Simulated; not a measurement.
## What other settings do to the phonons of PbS(001) slab, 2 layers

Which inputs matter for the phonons of PbS(001) slab, 2 layers, and which break the run?

Program: an electronic-structure code. Level of theory: DFT PBEsol, scalar-relativistic, plane waves, PAW. Results are calculated unless marked as measured.

This is a report of a sequence of runs, with most program output left out.

**1. The starting structure**

The cell holds 4 atoms: 2 Pb and 2 S. Its edges and angles: a = 4.168 Å, b = 4.168 Å, c = 29.740 Å, α = 90.0°, β = 90.0°, γ = 90.0°. Vacuum lies along c.

**2. Zone-centre response**

The cell comes from relaxations at this level that are not shown. The zone centre comes first: it holds the modes that light can see, as far as symmetry allows. The response to a homogeneous field gives the Born charges and the dielectric tensor.

The input, input.yaml:

```yaml
crystal:
  lattice:
    - [2.9472499588, 2.9472499588, 0.0]
    - [-2.9472499588, 2.9472499588, 0.0]
    - [0.0, 0.0, 29.74000956]
  atoms:
    - { symbol: Pb, position: [0.0, 0.0, 0.2213236739] }
    - { symbol: Pb, position: [0.5, 0.5, 0.315663376] }
    - { symbol: S, position: [0.5, 0.5, 0.2261371633] }
    - { symbol: S, position: [0.0, 0.0, 0.3108498867] }
  periodic: [true, true, false]
kpoints:
  mp_grid: { grid: [8, 8, 1] }
hamiltonian:
  xc: pbesol
scf:
  occupations: { method: fixed }
output:
  eigenvalues: true
phonons:
  method: dfpt
  dielectric: true
```

The run is started by

```
$ dft run input.yaml --threads 8 --pin off --max-ram 14336MiB --backend cpu --events-out ev --progress --plain --runs-dir out
```

It took 2.4 min on 8 threads of Arm Neoverse N1, shared host; peak memory 2 GiB; 18 min of CPU time.

This step gave:

| Item | Value |
| --- | --- |
| gap on the k-mesh | 1.733 eV |
| sum-rule residual before enforcement | 9.48e-5 eV/Å² |
| miss of the charge sum rule | 0.02207 e |
| estimated error of the dielectric tensor | 0.01502 |
| estimated error of the Born charges | 0.03324 e |
| point group | 4/mmm |
| area per atom | 4.343 Å² |
| highest optical mode at the zone centre (no LO-TO term) | 267.6 cm⁻¹ |
| lowest optical zone-centre mode | 37.03 cm⁻¹ |
| largest Born charge (third of the trace) | 3.160 e |

Without the LO-TO term. Patterns of degenerate modes are one choice out of their space. The modes at Γ (shares of kinetic energy by element, %):

```tsv
mode	frequency (cm⁻¹)	symmetry	Pb %	S %
1	0.0	acoustic	87	13
2	0.0	acoustic	87	13
3	0.0	acoustic	87	13
4	37.0	Eg	99	1
5	37.0	Eg	99	1
6	60.9	A1g	88	12
7	64.5	Eu	13	87
8	64.5	Eu	13	87
9	152.8	Eg	1	99
10	152.8	Eg	1	99
11	212.1	A1g	12	88
12	267.6	A2u	13	87
```

Displacements in mode 4 (37.0 cm⁻¹), the largest set to 1:
```
Pb1  0.02  1.00  0.00
Pb2 -0.02 -1.00  0.00
S3   0.01  0.24  0.00
S4  -0.01 -0.24  0.00
```

Displacements in mode 12 (267.6 cm⁻¹), the largest set to 1:
```
Pb1  0.00  0.00 -0.15
Pb2  0.00  0.00 -0.15
S3   0.00  0.00  1.00
S4   0.00  0.00  1.00
```

Before it was imposed, the acoustic sum rule was missed by 9.5e-5 eV/Å² and the charge sum rule by 0.022 e. Small misses are needed for a sound result but don't prove that mesh and cutoff are converged. The lowest optical mode is real, 37.0 cm⁻¹.

**3. Phonons on a q mesh**

Stability and thermal properties need the whole zone. Linear response on a 4×4×1 q mesh gives force constants as far as a supercell of that size would, and the tensors from the zone-centre run are typed in so that the long-range dipole term is interpolated apart.

input.yaml, the sections that differ from step 2:

```yaml
phonons:
  method: dfpt
  qmesh: [4, 4, 1]
  temperatures: { t_max: 1000, t_step: 50 }
  qpath:
    path: [[0.0, 0.0, 0.0], [0.0, 0.5, 0.0], [0.5, 0.5, 0.0], [0.0, 0.0, 0.0]]
    npoints: 10
  isolated: true
  non_analytic_term:
    high_frequency_dielectric_tensor: [[3.9377, 0.0, 0.0], [0.0, 3.9377, 0.0], [0.0, 0.0, 1.1786]]
    born_effective_charges:
      - { species: Pb, tensor: [[4.5909, 0.0, 0.0], [0.0, 4.5909, 0.0], [0.0, 0.0, 0.2974]] }
      - { species: Pb, tensor: [[4.5909, 0.0, 0.0], [0.0, 4.5909, 0.0], [0.0, 0.0, 0.2974]] }
      - { species: S, tensor: [[-4.5909, 0.0, 0.0], [0.0, -4.5909, 0.0], [0.0, 0.0, -0.2974]] }
      - { species: S, tensor: [[-4.5909, 0.0, 0.0], [0.0, -4.5909, 0.0], [0.0, 0.0, -0.2974]] }
    source: "zone-centre run at this cell"
# crystal, kpoints, hamiltonian, scf, output: as in step 2
```

It took 13 min on 8 threads; peak memory 2.9 GiB.

This step gave:

```
sum-rule residual before enforcement                    : 1.19e-4 eV/Å²
lowest frequency on the path                            : 0 cm⁻¹
highest frequency on the path or at a solved wavevector : 267.6 cm⁻¹
mean frequency                                          : 122.2 cm⁻¹
lowest mode on the q mesh (acoustic modes at Γ apart)   : 22.07 cm⁻¹
zero-point energy per atom                              : 22.81 meV
heat capacity at 300 K                                  : 23.95 J/(mol atoms K)
vibrational entropy at 300 K                            : 45.15 J/(mol atoms K)
```

Frequencies (cm⁻¹) solved at each irreducible wavevector; negative means imaginary. Frequencies by wavevector, by row:

```tsv
q in reciprocal lattice units	star	mode 1	mode 2	mode 3	mode 4	mode 10	mode 11	mode 12
0 0 0	1	0	0	0	37	152.8	212.1	267.6
0 0.25 0	4	22.1	34.7	45	48.9	211	232	258.2
0 -0.5 0	2	42.3	42.3	49.5	49.5	202.1	246.6	246.6
0.25 0.25 0	4	28.8	34.2	49.5	50.1	201.6	232.9	246.7
0.25 -0.5 0	4	39.4	39.4	48.5	48.5	182.4	236	236
-0.5 -0.5 0	1	40	40	43.2	43.2	163.3	225.9	225.9
```

Symmetry leaves 6 wavevectors to solve. The lowest mode among them, the acoustic zeros apart, lies at q = (0, 0.25, 0) and is real, 22.1 cm⁻¹.

**4. Test: finite displacements in a 3×3×3 supercell**

The change under test: finite displacements in a 3×3×3 supercell. Against the base run the input also has no typed dielectric and Born tensors and a cap on SCF iterations.

input.yaml, the sections that differ from step 3:

```yaml
scf:
  occupations: { method: fixed }
  max_iter: 100
phonons:
  method: fd
  supercell: [3, 3, 3]
  temperatures: { t_max: 1000, t_step: 50 }
  qpath:
    path: [[0.0, 0.0, 0.0], [0.0, 0.5, 0.0], [0.5, 0.5, 0.0], [0.0, 0.0, 0.0]]
    npoints: 10
# crystal, kpoints, hamiltonian, output: as in step 3
```

Wall time 0.03 s (8 threads); peak memory 0.033 GiB.

The program refused the input before any cycle.

The program's message: “Error: 2 input errors — fix all and re-run
  1. invalid value for `phonons.supercell`: axis 0: the count 3 must divide kpoints.mp_grid.grid dimension 8 — the displaced supercells solve the k-mesh fold …”

The fault put into the input: a supercell that doesn't divide the k mesh.

**5. Test: a typed displacement of 0.0005 Å**

The change under test: a typed displacement of 0.0005 Å. A short step drowns in force noise and a long one picks up anharmonic terms. Against the base run the input also has finite displacements, to which this key belongs, in place of linear response, in the unit cell and no typed dielectric and Born tensors.

input.yaml, the sections that differ from step 4:

```yaml
scf:
  occupations: { method: fixed }
phonons:
  method: fd
  supercell: [1, 1, 1]
  amplitude: 0.0005
# crystal, kpoints, hamiltonian, output: as in step 4
```

Run time: 26 s. Hardware: 8 threads; peak memory 1.1 GiB; 3.2 min of CPU time.

This step gave:

```
sum-rule residual before enforcement : 2.37e-4 eV/Å²
```

Without the LO-TO term. Patterns of degenerate modes are one choice out of their space. Modes at Γ, with each element's share of the kinetic energy:

(Unchanged from step 2.)

With finite displacements and a typed displacement of 0.0005 Å in place of linear response, the modes at Γ move by less than 0.1 cm⁻¹.

**6. Summary of results**

```yaml
highest_optical_mode_at_the_zone_centre_no_lo_to_term_base: 268 cm⁻¹
lowest_optical_zone_centre_mode_base: 37.0 cm⁻¹
highest_optical_mode_at_the_zone_centre_no_lo_to_term_a_typed_displacement_of_0p0005_a: 268 cm⁻¹
lowest_optical_zone_centre_mode_a_typed_displacement_of_0p0005_a: 37.0 cm⁻¹
```

With finite displacements in a 3×3×3 supercell the run was refused at the start: a supercell that doesn't divide the k mesh. With finite displacements and a typed displacement of 0.0005 Å in place of linear response, the modes at Γ move by less than 0.1 cm⁻¹. In a sheet or slab the interpolated bending branch near Γ is rough, since the rotational sum rule isn't imposed. Dielectric tensors refer to the cell with its vacuum. Spin-orbit coupling is left out, which can matter for the heavy elements here. The starting cell was built on a prototype and not taken from a measurement. These are harmonic frequencies at zero temperature: anharmonic shifts, linewidths and thermal expansion are left out.

[Logs are printed without paths, hosts, clocks, repeated set-up lines and the standing remarks that a program may print on its own settings, such as how far it seeks lower states.]

[Hosts, paths, dates, database ids (printed as entryN), source tags and the programs' standing remarks are cut or masked in the printed files.]
